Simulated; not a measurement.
**Dielectric response of CeO2 (110) films**

Aim: the electronic and static ε of fluorite CeO2 (110) from films of several thicknesses in a field.

Main program and level: unnamed code; plane-wave DFT, PBE, built-in PAW, in the first sound run; inputs show where later runs differ.

### Step 1. Starting point

The cell holds 12 atoms: 4 Ce and 8 O. Its edges and angles: a = 3.825 Å, b = 5.410 Å, c = 23.738 Å, α = 90.0°, β = 90.0°, γ = 90.0°. It derives from CeO2 (fluorite CeO2). Vacuum lies along c.

### Step 2. Relaxation, 12 atoms, units 4

The structure is relaxed first, because levels and dipoles at a surface follow the positions of the outer atoms.

input.yaml reads:

```yaml
crystal:
  lattice:
    - [3.82544769, 0.0, 0.0]
    - [0.0, 5.41, 0.0]
    - [0.0, 0.0, 23.7381715293]
  atoms:
    - { symbol: Ce, position: [0.5, 0.5, 0.3791361937] }
    - { symbol: O, position: [0.0, 0.75, 0.3791361937] }
    - { symbol: O, position: [0.0, 0.25, 0.3791361937] }
    - { symbol: Ce, position: [0.0, 0.0, 0.4597120646] }
    - { symbol: O, position: [0.5, 0.25, 0.4597120646] }
    - { symbol: O, position: [0.5, 0.75, 0.4597120646] }
    - { symbol: Ce, position: [0.5, 0.5, 0.5402879354] }
    - { symbol: O, position: [0.0, 0.75, 0.5402879354] }
    - { symbol: O, position: [0.0, 0.25, 0.5402879354] }
    - { symbol: Ce, position: [0.0, 0.0, 0.6208638063] }
    - { symbol: O, position: [0.5, 0.25, 0.6208638063] }
    - { symbol: O, position: [0.5, 0.75, 0.6208638063] }
kpoints:
  mp_grid: { grid: [8, 6, 1] }
hamiltonian:
  xc: pbe
scf:
  occupations: { method: fixed }
  convergence: { dr2_threshold: 1.0e-09 }
efield:
  axis: 3
  dipole_correction: true
  ramp_position: 0.97
  ramp_width: 0.06
relax:
  f_tol: 0.003
  max_steps: 100
output:
  eigenvalues: true
  write_potential: true
  write_density: true
  volumetric_format: npy
```

Run with:

```bash
$ dft run input.yaml --threads 4 --pin off --max-ram 12288MiB --backend cpu --events-out ev --progress --plain --runs-dir out
```

Numbers of over 12 decimals in the logs are rounded to 6 here.

What it wrote:

```text
Engine: dft, aarch64-unknown-linux-gnu
Pseudopotentials: kind: paw
Pseudopotential: Ce, paw, valence charge 12, recommended cutoff 420 eV (normal), Ce.paw
Pseudopotential: O, paw, valence charge 6, recommended cutoff 420 eV (normal), O.paw
Functional definition: PBE
  parameter kappa = 0.804
  parameter beta = 0.066725
  exchange = pbe_x(kappa = kappa, mu = beta*pi^2/3)
  correlation = pbe_c(beta = beta)
Crystal: 12 atoms, lattice volume = 491.277 Å³
Basis set: ecut = 420 eV, 9577 PW (Γ), exchange–correlation on 54×80×320 points (8 copies of the dense FFT grid, shifted against one another)
Bands: 60, of which v1, the nominal top of the filled ones, is band 48 counted from 1 (47 counted from 0)
Symmetry: 4 space group operations
k-points: 20 of 48
Non-local potential: Ce, projectors of the file, l = 0: 3, l = 1: 2, l = 2: 2, l = 3: 3
Non-local potential: O, projectors of the file, l = 0: 2, l = 1: 2, l = 2: 1
PAW form: soft (Blöchl's): semilocal exchange-correlation on the pseudo side does not see the compensation charge
PAW one-centre angular grid: Ce, 590 points (default); XC on 64 Gauss nodes
PAW one-centre angular grid: O, 110 points (default); XC on 64 Gauss nodes
Initial density: superposition of atomic densities (neutral atoms: chi_scale 0, normalization atom), corrected by the library's trained network
Initial wavefunctions: pseudopotential atomic-orbital guess
Functional: x = pbe(κ = 0.804, μ = 0.219515), c = pbe(β = 0.066725)
SCF iter   1: F=—  HF=-30860.175908 eV  |F-HF|=—  |Δ(HF+E_count)|=         —  Δρ=3.48e-3  dr2=5.05e-2  ethr=1.77e-3  p=0.000 e·Å  D=2.53e-14 V/Å  ΔV_dip=-0.00 eV  dr2_dipole=7.09e-10  V_vac-E_F(+/−)=4.08/4.08 eV  ⟨swp⟩=3.2  Hψ=4483  notcnv=0  defer=61
efield: sawtooth ramp at fractional position 0.9700 (set: `efield.ramp_position`, or a place that a band, a saddle search or an elastic batch's reference lends), width 0.0600; the density the first Hamiltonian is built on has a dipole p = 0.000 e·Å; the dipole correction subtracts the counter field D = 2.53e-14 V/Å, which shifts the + side's vacuum level by -0.00 eV against the − side's; the planar-averaged density in the ramp window peaks in size at 1.1e-5 e/Å³
preconditioner: auto → Resta (q_TF=auto, 2.078 Å⁻¹)  ε∞=3.6  [insulator: Δε(μ)=1.375 eV  Ē_g=9.716 eV  n_scr=70 (ndim 8)  ℏωp=15.7 eV  f_vac=0.627  ε∞_Penn≈3.6  vacuum switching on, ρ_ref=6.8e-3 e/Å³]
SCF iter   2: F=—  HF=-30860.213661 eV  |F-HF|=—  |Δ(HF+E_count)|=   3.78e-2  Δρ=6.70e-3  dr2=3.03e-1  ethr=5.27e-5  p=-0.000 e·Å  D=-1.55e-6 V/Å  ΔV_dip=0.00 eV  dr2_dipole=6.59e-9  V_vac-E_F(+/−)=4.07/4.07 eV  ⟨swp⟩=4.8  Hψ=2793  notcnv=0  defer=188  κ⁻¹=1.0e0(r=1)
density mixer auto → broyden: gapped, with many states about μ (density of states about μ 1.06 of a free-electron gas's, 70 screened modes)
SCF iter   3: F=—  HF=-30860.192873 eV  |F-HF|=—  |Δ(HF+E_count)|=   2.08e-2  Δρ=1.34e-3  dr2=4.85e-3  ethr=5.27e-5  p=-0.000 e·Å  D=-3.32e-6 V/Å  ΔV_dip=0.00 eV  dr2_dipole=1.43e-9  V_vac-E_F(+/−)=4.13/4.13 eV  ⟨swp⟩=4.3  Hψ=2277  notcnv=0  defer=194  κ⁻¹=8.8e-3(r=2)
SCF iter   4: F=—  HF=-30860.196506 eV  |F-HF|=—  |Δ(HF+E_count)|=   3.63e-3  Δρ=1.11e-3  dr2=5.25e-3  ethr=5.05e-6  p=0.000 e·Å  D=1.17e-6 V/Å  ΔV_dip=-0.00 eV  dr2_dipole=4.79e-9  V_vac-E_F(+/−)=4.15/4.15 eV  ⟨swp⟩=3.2  Hψ=2056  notcnv=0  defer=197  κ⁻¹=2.8e-3(r=3)
SCF iter   5: F=—  HF=-30860.198281 eV  |F-HF|=—  |Δ(HF+E_count)|=   1.77e-3  Δρ=4.82e-4  dr2=1.15e-3  ethr=5.05e-6  p=-0.000 e·Å  D=-4.65e-6 V/Å  ΔV_dip=0.00 eV  dr2_dipole=1.10e-8  V_vac-E_F(+/−)=4.18/4.18 eV  ⟨swp⟩=2.7  Hψ=1694  notcnv=0  defer=198  κ⁻¹=1.5e-3(r=4)
SCF iter   6: F=—  HF=-30860.198480 eV  |F-HF|=—  |Δ(HF+E_count)|=   2.00e-4  Δρ=1.38e-4  dr2=1.19e-4  ethr=1.20e-6  p=0.000 e·Å  D=4.34e-6 V/Å  ΔV_dip=-0.00 eV  dr2_dipole=1.66e-8  V_vac-E_F(+/−)=4.20/4.20 eV  ⟨swp⟩=2.0  Hψ=1856  notcnv=0  defer=197  κ⁻¹=1.5e-4(r=5)
SCF iter   7: F=—  HF=-30860.198488 eV  |F-HF|=—  |Δ(HF+E_count)|=   8.03e-6  Δρ=8.02e-5  dr2=3.46e-5  ethr=1.24e-7  p=-0.000 e·Å  D=-1.14e-5 V/Å  ΔV_dip=0.00 eV  dr2_dipole=1.08e-7  V_vac-E_F(+/−)=4.21/4.21 eV  ⟨swp⟩=2.0  Hψ=1928  notcnv=0  defer=181  κ⁻¹=4.9e-5(r=6)
SCF iter   8: F=—  HF=-30860.198515 eV  |F-HF|=—  |Δ(HF+E_count)|=   2.71e-5  Δρ=1.11e-4  dr2=7.55e-5  ethr=3.60e-8  p=0.000 e·Å  D=2.77e-5 V/Å  ΔV_dip=-0.00 eV  dr2_dipole=6.23e-7  V_vac-E_F(+/−)=4.21/4.21 eV  ⟨swp⟩=2.5  Hψ=2019  notcnv=0  defer=159  κ⁻¹=3.4e-5(r=7)
SCF iter   9: F=—  HF=-30860.198518 eV  |F-HF|=—  |Δ(HF+E_count)|=   2.77e-6  Δρ=3.58e-5  dr2=5.91e-6  ethr=3.60e-8  p=-0.000 e·Å  D=-1.02e-6 V/Å  ΔV_dip=0.00 eV  dr2_dipole=3.60e-10  V_vac-E_F(+/−)=4.21/4.21 eV  ⟨swp⟩=2.0  Hψ=1505  notcnv=0  defer=62  κ⁻¹=7.8e-7(r=8)
SCF iter  10: F=—  HF=-30860.198115 eV  |F-HF|=—  |Δ(HF+E_count)|=   4.03e-4  Δρ=1.20e-5  dr2=7.99e-7  ethr=6.15e-9  p=-0.000 e·Å  D=-4.17e-6 V/Å  ΔV_dip=0.00 eV  dr2_dipole=8.86e-10  V_vac-E_F(+/−)=4.21/4.21 eV  ⟨swp⟩=2.0  Hψ=1735  notcnv=0  defer=56  κ⁻¹=1.0e-6(r=8)
SCF iter  11: F=—  HF=-30860.198115 eV  |F-HF|=—  |Δ(HF+E_count)|=   9.79e-8  Δρ=7.32e-6  dr2=2.75e-7  ethr=8.32e-10  p=-0.000 e·Å  D=-1.08e-6 V/Å  ΔV_dip=0.00 eV  dr2_dipole=8.79e-11  V_vac-E_F(+/−)=4.21/4.21 eV  ⟨swp⟩=2.1  Hψ=1940  notcnv=0  defer=56  κ⁻¹=1.2e-5(r=8)
SCF iter  12: F=—  HF=-30860.198115 eV  |F-HF|=—  |Δ(HF+E_count)|=   1.08e-7  Δρ=2.27e-6  dr2=2.16e-8  ethr=2.86e-10  p=-0.000 e·Å  D=-1.08e-6 V/Å  ΔV_dip=0.00 eV  dr2_dipole=5.94e-11  V_vac-E_F(+/−)=4.21/4.21 eV  ⟨swp⟩=2.0  Hψ=1785  notcnv=0  defer=56  κ⁻¹=7.0e-6(r=8)
SCF iter  13: F=—  HF=-30860.198115 eV  |F-HF|=—  |Δ(HF+E_count)|=   8.46e-8  Δρ=7.90e-7  dr2=2.08e-9  ethr=2.25e-11  p=0.000 e·Å  D=6.79e-8 V/Å  ΔV_dip=-0.00 eV  dr2_dipole=9.92e-12  V_vac-E_F(+/−)=4.21/4.21 eV  ⟨swp⟩=2.0  Hψ=2034  notcnv=0  defer=56  κ⁻¹=1.6e-6(r=8)
SCF iter  14: F=-30860.198115 eV  HF=-30860.198115 eV  |F-HF|=1.36e-9  |Δ(HF+E_count)|=   1.25e-8  Δρ=3.30e-7  dr2=3.85e-10  ethr=1.04e-12  p=-0.000 e·Å  D=-3.04e-7 V/Å  ΔV_dip=0.00 eV  dr2_dipole=4.84e-12  V_vac-E_F(+/−)=4.21/4.21 eV  ⟨swp⟩=20.6  Hψ=9571  notcnv=0
SCF 1 converged in 14 iterations: F = -30860.198115 eV  dr2 = 3.85e-10
  greatest PAW one-centre occupation: 0.988 electrons in one spin orbital (limit 2), on the Ce atom at site 3 (counted from 0), in its partial waves of l = 0
relax step   1: F+E_penalty+E_count = -30860.19811542 eV  Δ(F+E_penalty+E_count) = +0.000e0 eV  max|allowed force component| = 2.011e0 eV/Å  Δτ_max = 0.0000 Å  (14 SCF iters, accepted)
Initial density: handed on by an earlier stage of this run
[...]
relax step   4: F+E_penalty+E_count = -30860.78975659 eV  Δ(F+E_penalty+E_count) = -2.729e-2 eV  max|allowed force component| = 2.896e-1 eV/Å  Δτ_max = 0.0567 Å  (14 SCF iters, accepted)
[...]
relax step   5: F+E_penalty+E_count = -30860.80118727 eV  Δ(F+E_penalty+E_count) = -1.143e-2 eV  max|allowed force component| = 6.320e-2 eV/Å  Δτ_max = 0.0281 Å  (15 SCF iters, accepted)
[...]
relax step   6: F+E_penalty+E_count = -30860.80201071 eV  Δ(F+E_penalty+E_count) = -8.234e-4 eV  max|allowed force component| = 1.565e-2 eV/Å  Δτ_max = 0.0037 Å  (10 SCF iters, accepted)
[...]
relax step   7: F+E_penalty+E_count = -30860.80204683 eV  Δ(F+E_penalty+E_count) = -3.612e-5 eV  max|allowed force component| = 3.339e-3 eV/Å  Δτ_max = 0.0013 Å  (8 SCF iters, accepted)
SCF iter   1: F=—  HF=-30860.802456 eV  |F-HF|=—  |Δ(HF+E_count)|=         —  Δρ=1.26e-5  dr2=2.76e-6  ethr=1.12e-8  p=0.000 e·Å  D=4.01e-9 V/Å  ΔV_dip=-0.00 eV  dr2_dipole=4.66e-12  V_vac-E_F(+/−)=4.98/4.98 eV  ⟨swp⟩=2.0  Hψ=2037  notcnv=0
efield: sawtooth ramp at fractional position 0.9700 (set: `efield.ramp_position`, or a place that a band, a saddle search or an elastic batch's reference lends), width 0.0600; the density the first Hamiltonian is built on has a dipole p = 0.000 e·Å; the dipole correction subtracts the counter field D = 4.01e-9 V/Å, which shifts the + side's vacuum level by -0.00 eV against the − side's; the planar-averaged density in the ramp window peaks in size at 1.3e-6 e/Å³
preconditioner: auto → Resta (q_TF=auto, 2.078 Å⁻¹)  ε∞=3.5  [insulator: Δε(μ)=1.630 eV  Ē_g=9.881 eV  n_scr=70 (ndim 8)  ℏωp=15.7 eV  f_vac=0.633  ε∞_Penn≈3.5  vacuum switching on, ρ_ref=7.1e-3 e/Å³]
SCF iter   2: F=—  HF=-30860.802048 eV  |F-HF|=—  |Δ(HF+E_count)|=   4.08e-4  Δρ=1.42e-5  dr2=1.43e-6  ethr=2.87e-9  p=-0.000 e·Å  D=-2.97e-7 V/Å  ΔV_dip=0.00 eV  dr2_dipole=1.03e-11  V_vac-E_F(+/−)=4.98/4.98 eV  ⟨swp⟩=2.0  Hψ=1851  notcnv=0  κ⁻¹=1.0e0(r=1)
density mixer auto → broyden: gapped, with many states about μ (density of states about μ 0.55 of a free-electron gas's, 70 screened modes)
SCF iter   3: F=—  HF=-30860.802048 eV  |F-HF|=—  |Δ(HF+E_count)|=   4.63e-8  Δρ=1.08e-5  dr2=1.08e-6  ethr=1.49e-9  p=-0.000 e·Å  D=-2.84e-8 V/Å  ΔV_dip=0.00 eV  dr2_dipole=9.53e-12  V_vac-E_F(+/−)=4.98/4.98 eV  ⟨swp⟩=2.2  Hψ=1812  notcnv=0  κ⁻¹=8.7e-2(r=2)
SCF iter   4: F=—  HF=-30860.802048 eV  |F-HF|=—  |Δ(HF+E_count)|=   5.40e-8  Δρ=4.07e-6  dr2=9.79e-8  ethr=1.12e-9  p=-0.000 e·Å  D=-1.96e-7 V/Å  ΔV_dip=0.00 eV  dr2_dipole=5.89e-13  V_vac-E_F(+/−)=4.98/4.98 eV  ⟨swp⟩=2.1  Hψ=1579  notcnv=0  κ⁻¹=1.9e-2(r=3)
SCF iter   5: F=—  HF=-30860.802048 eV  |F-HF|=—  |Δ(HF+E_count)|=   3.25e-9  Δρ=1.40e-6  dr2=1.01e-8  ethr=1.02e-10  p=-0.000 e·Å  D=-1.60e-7 V/Å  ΔV_dip=0.00 eV  dr2_dipole=1.67e-13  V_vac-E_F(+/−)=4.98/4.98 eV  ⟨swp⟩=2.0  Hψ=1971  notcnv=0  κ⁻¹=1.4e-3(r=4)
SCF iter   6: F=—  HF=-30860.802048 eV  |F-HF|=—  |Δ(HF+E_count)|=   9.73e-9  Δρ=1.40e-6  dr2=1.06e-8  ethr=1.05e-11  p=-0.000 e·Å  D=-1.99e-7 V/Å  ΔV_dip=0.00 eV  dr2_dipole=6.56e-13  V_vac-E_F(+/−)=4.98/4.98 eV  ⟨swp⟩=2.5  Hψ=2243  notcnv=0  κ⁻¹=4.7e-4(r=5)
SCF iter   7: F=-30860.802048 eV  HF=-30860.802048 eV  |F-HF|=1.09e-10  |Δ(HF+E_count)|=   1.50e-9  Δρ=2.21e-7  dr2=2.53e-10  ethr=1.04e-12  p=-0.000 e·Å  D=-1.53e-7 V/Å  ΔV_dip=0.00 eV  dr2_dipole=7.80e-16  V_vac-E_F(+/−)=4.98/4.98 eV  ⟨swp⟩=9.1  Hψ=8968  notcnv=0
SCF 8 converged in 7 iterations: F = -30860.802048 eV  dr2 = 2.53e-10
relax step   8: F+E_penalty+E_count = -30860.80204805 eV  Δ(F+E_penalty+E_count) = -1.216e-6 eV  max|allowed force component| = 2.281e-4 eV/Å  Δτ_max = 0.0002 Å  (7 SCF iters, accepted)
WARN: The output density's exchange-correlation potential varies sharply where the density is thin. Do not read a vacuum level from v_tot or v_xc, or from such a field of the output density. On a cell that repeats whose density bears no net charge and no dipole along the vacuum's axis use v_es (v_loc + v_h of the components); under efield.dipole_correction with no amplitude use v_es + v_field, which holds any externa [...]
SCF converged after 7 iterations
Stability not checked: this state was not tested for a lower state beside it, because the mixer in use, unlike msr1, does not test its closes by its own steps (another_mixer; see scf.mixing.algorithm and scf.lower_state_search)
Free energy (F): -30860.802048 eV
Harris-Foulkes:  -30860.802048 eV  (|F-HF|=1.09e-10)
Internal energy: -30860.802048 eV  (E = F + TS)
E sigma→0 (E₀):  -30860.802048 eV
Fermi energy:    0.313637 eV
Dipole field:    D = -0.000000 V/Å  (p = -0.000000 e·Å, saw-weighted, corrected)
Work function:   Φ+ = 4.9796 eV   Φ− = 4.9796 eV
Levels:          The Fermi level and band energies are counted from a zero that moves with the ramp; work functions are not
--- Per-component energies (eV) ---
  E_band       = -944.735876
  E_kinetic    = 2943.898987
  E_local      = -78591.743240  (includes V_loc(G=0)·N_el)
  E_nonlocal   = 136.314390
  E_hartree    = 38232.312363
  E_xc         = -1513.375429
  E_vxc        = -1782.252295  (∫ρ·V_xc dr)
  E_paw        = -23146.521102  (= ΣΔE_a)
  E_vpaw       = -115.600751  (= ΣTr[D̂ρ^β])
  E_aug_tail   = 0.019312  (compensation charges beyond the density's cutoff)
  E_efield     = 0.000000  (sawtooth field / dipole correction)
  E_vefield    = -0.000000  (∫n·V_field dr)
  E_ewald      = 31078.292672
  E_smearing   = -0.000000  (= −TS)
  E_closure    = 0.000000  (closes the sum)
  Σ components = -30860.802048   (vs F -30860.802048, Δ=0.00e0)
--- Forces (eV/Å), atoms counted from 1 ---
  atom   1  Ce    -0.00000000     0.00000000    -0.00008997
  atom   2  O     -0.00000000    -0.00002474     0.00004356
  atom   3  O      0.00000000     0.00002474     0.00004356
  atom   4  Ce    -0.00000000     0.00000000    -0.00016621
  atom   5  O     -0.00000000    -0.00013373     0.00022321
  atom   6  O      0.00000000     0.00013373     0.00022321
  atom   7  Ce     0.00000000     0.00000000     0.00017700
  atom   8  O     -0.00000000    -0.00014056    -0.00022811
  atom   9  O      0.00000000     0.00014056    -0.00022811
  atom  10  Ce     0.00000000     0.00000000     0.00009526
  atom  11  O     -0.00000000    -0.00001714    -0.00004653
  atom  12  O      0.00000000     0.00001714    -0.00004653
  max |Σ_I F_I| component: 3.74e-7 eV/Å
--- Band table (eV; the first three rows and the last of 20) ---
  k-point 0: bands = [... 44 lower, -0.4147, -0.1388, 0.0041, 0.0555, 1.9641, 1.9900, 1.9996, 2.0473, ... 8 higher]
  k-point 1: bands = [... 44 lower, -0.3739, -0.2318, -0.1278, -0.0538, 1.9620, 1.9948, 2.0010, 2.0531, ... 8 higher]
  k-point 2: bands = [... 44 lower, -0.3551, -0.3012, -0.2482, -0.1411, 1.9530, 1.9675, 2.0308, 2.0688, ... 8 higher]
  k-point 19: bands = [... 44 lower, -0.4309, -0.4309, -0.3866, -0.3866, 1.9438, 1.9439, 2.0019, 2.0019, ... 8 higher]
--- Relaxed structure (8 steps of the walk, 8 accepted, 0 SCFs on fresh bases) ---
  F+E_penalty+E_count = -30860.80204805 eV   max|allowed force component| = 2.281e-4 eV/Å
  atoms:
    - { symbol: Ce, position: [0.500000, 0.500000, 0.384759] }
    - { symbol: O, position: [-1.189890483223531e-18, 0.738719, 0.377985] }
    - { symbol: O, position: [-1.1898904832253027e-18, 0.261281, 0.377985] }
    - { symbol: Ce, position: [-6.568478919986852e-18, 0, 0.453356] }
    - { symbol: O, position: [0.500000, 0.250977, 0.458925] }
    - { symbol: O, position: [0.500000, 0.749023, 0.458925] }
    - { symbol: Ce, position: [0.500000, 0.500000, 0.546644] }
    - { symbol: O, position: [8.133098650976325e-19, 0.750977, 0.541075] }
    - { symbol: O, position: [8.13309865098871e-19, 0.249023, 0.541075] }
    - { symbol: Ce, position: [-5.8104760526506555e-18, 0, 0.615241] }
    - { symbol: O, position: [0.500000, 0.238718, 0.622015] }
    - { symbol: O, position: [0.500000, 0.761282, 0.622015] }
```

Wall time 3.3 min (4 threads of Arm Neoverse V1, shared host); peak memory 1.2 GiB; 13 min of CPU time.

Step by step:

```tsv
step	energy less that of the first step (eV)	largest force component (eV/Å)
1	0.0000	2.0108
2	-0.1872	1.4134
3	-0.5644	0.4392
4	-0.5916	0.2896
5	-0.6031	0.0632
6	-0.6039	0.0156
7	-0.6039	0.0033
8	-0.6039	0.0002
```

The run keeps the 4 symmetry operations that it works with, so distortions that break them were not tested.

The atoms that moved most (Å):

```tsv
atom	dx	dy	dz	length
Ce4	0.000	0.000	-0.151	0.151
Ce7	0.000	0.000	0.151	0.151
Ce1	0.000	0.000	0.133	0.133
Ce10	0.000	0.000	-0.133	0.133
O11	0.000	-0.061	0.027	0.067
O12	0.000	0.061	0.027	0.067
O3	0.000	0.061	-0.027	0.067
O2	0.000	-0.061	-0.027	0.067
```

The relaxed structure:

```cif
data_structure
_symmetry_space_group_name_H-M 'P 1'
_symmetry_Int_Tables_number 1
_cell_length_a 3.8254
_cell_length_b 5.4100
_cell_length_c 23.7382
_cell_angle_alpha 90.000
_cell_angle_beta 90.000
_cell_angle_gamma 90.000
_cell_volume 491.28
loop_
_atom_site_label
_atom_site_type_symbol
_atom_site_fract_x
_atom_site_fract_y
_atom_site_fract_z
_atom_site_occupancy
Ce1 Ce 0.50000 0.50000 0.38476 1
O2 O 0.00000 0.73872 0.37798 1
O3 O 0.00000 0.26128 0.37798 1
Ce4 Ce 0.00000 0.00000 0.45336 1
O5 O 0.50000 0.25098 0.45893 1
O6 O 0.50000 0.74902 0.45893 1
Ce7 Ce 0.50000 0.50000 0.54664 1
O8 O 0.00000 0.75098 0.54107 1
O9 O 0.00000 0.24902 0.54107 1
Ce10 Ce 0.00000 0.00000 0.61524 1
O11 O 0.50000 0.23872 0.62202 1
O12 O 0.50000 0.76128 0.62202 1
```

Numbers from this step:

- gap on the k-mesh: 1.630 eV
- dipole along the normal: -3.51e-7 e·Å
- ionisation energy, upper face: 4.980 eV
- electron affinity, upper face: 3.349 eV

Running mean over 1.913 Å of the planar mean; the ramp of the sawtooth is left out. Table of electron's electrostatic potential energy less the highest filled level by z:

z (Å), electron's electrostatic potential energy less the highest filled level (eV) and a bar from the least value:
```
      3.0       4.98 ##############################
      3.5       4.98 ##############################
      4.0       4.98 ##############################
      4.5       4.98 ##############################
      5.0       4.98 ##############################
      5.5       4.98 ##############################
      6.0       4.97 ##############################
      6.5       4.93 ##############################
      7.0       4.77 #############################
      7.5       3.85 ###########################
      8.0       0.82 ####################
      8.5      -2.87 ##########
      9.0      -5.10 #####
      9.5      -6.44 #
     10.0      -6.93 
     10.5      -6.47 #
     11.0      -5.41 ####
     11.5      -4.38 ######
     12.0      -4.10 #######
     12.5      -4.88 #####
     13.0      -6.01 ##
     13.5      -6.82 
     14.0      -6.79 
     14.5      -5.83 ###
     15.0      -4.10 #######
     15.5      -1.05 ###############
     16.0       2.68 ########################
     16.5       4.52 #############################
     17.0       4.88 ##############################
     17.5       4.96 ##############################
     18.0       4.97 ##############################
     18.5       4.98 ##############################
     19.0       4.98 ##############################
     19.5       4.98 ##############################
     20.0       4.98 ##############################
     20.5       4.98 ##############################
```

The relaxation took 8 steps and lowered the energy by 0.60 eV; the largest force on the free atoms ends at 2.3e-4 eV/Å.

The gap is 1.63 eV, with the valence edge 4.98 eV and the conduction edge 3.35 eV under the upper vacuum level.

(Continued in part 2 of 5.)

[Logs are printed without paths, hosts, clocks, repeated set-up lines and the standing remarks that a program may print on its own settings, such as how far it seeks lower states.]

[Hosts, paths, dates, database ids (printed as entryN), source tags and the programs' standing remarks are cut or masked in the printed files.]

[Maps of the electrostatic potential energy from the program leave out the sawtooth potential of an applied field or a dipole correction, so their vacuum need not be flat; planar profiles and work functions include it.]
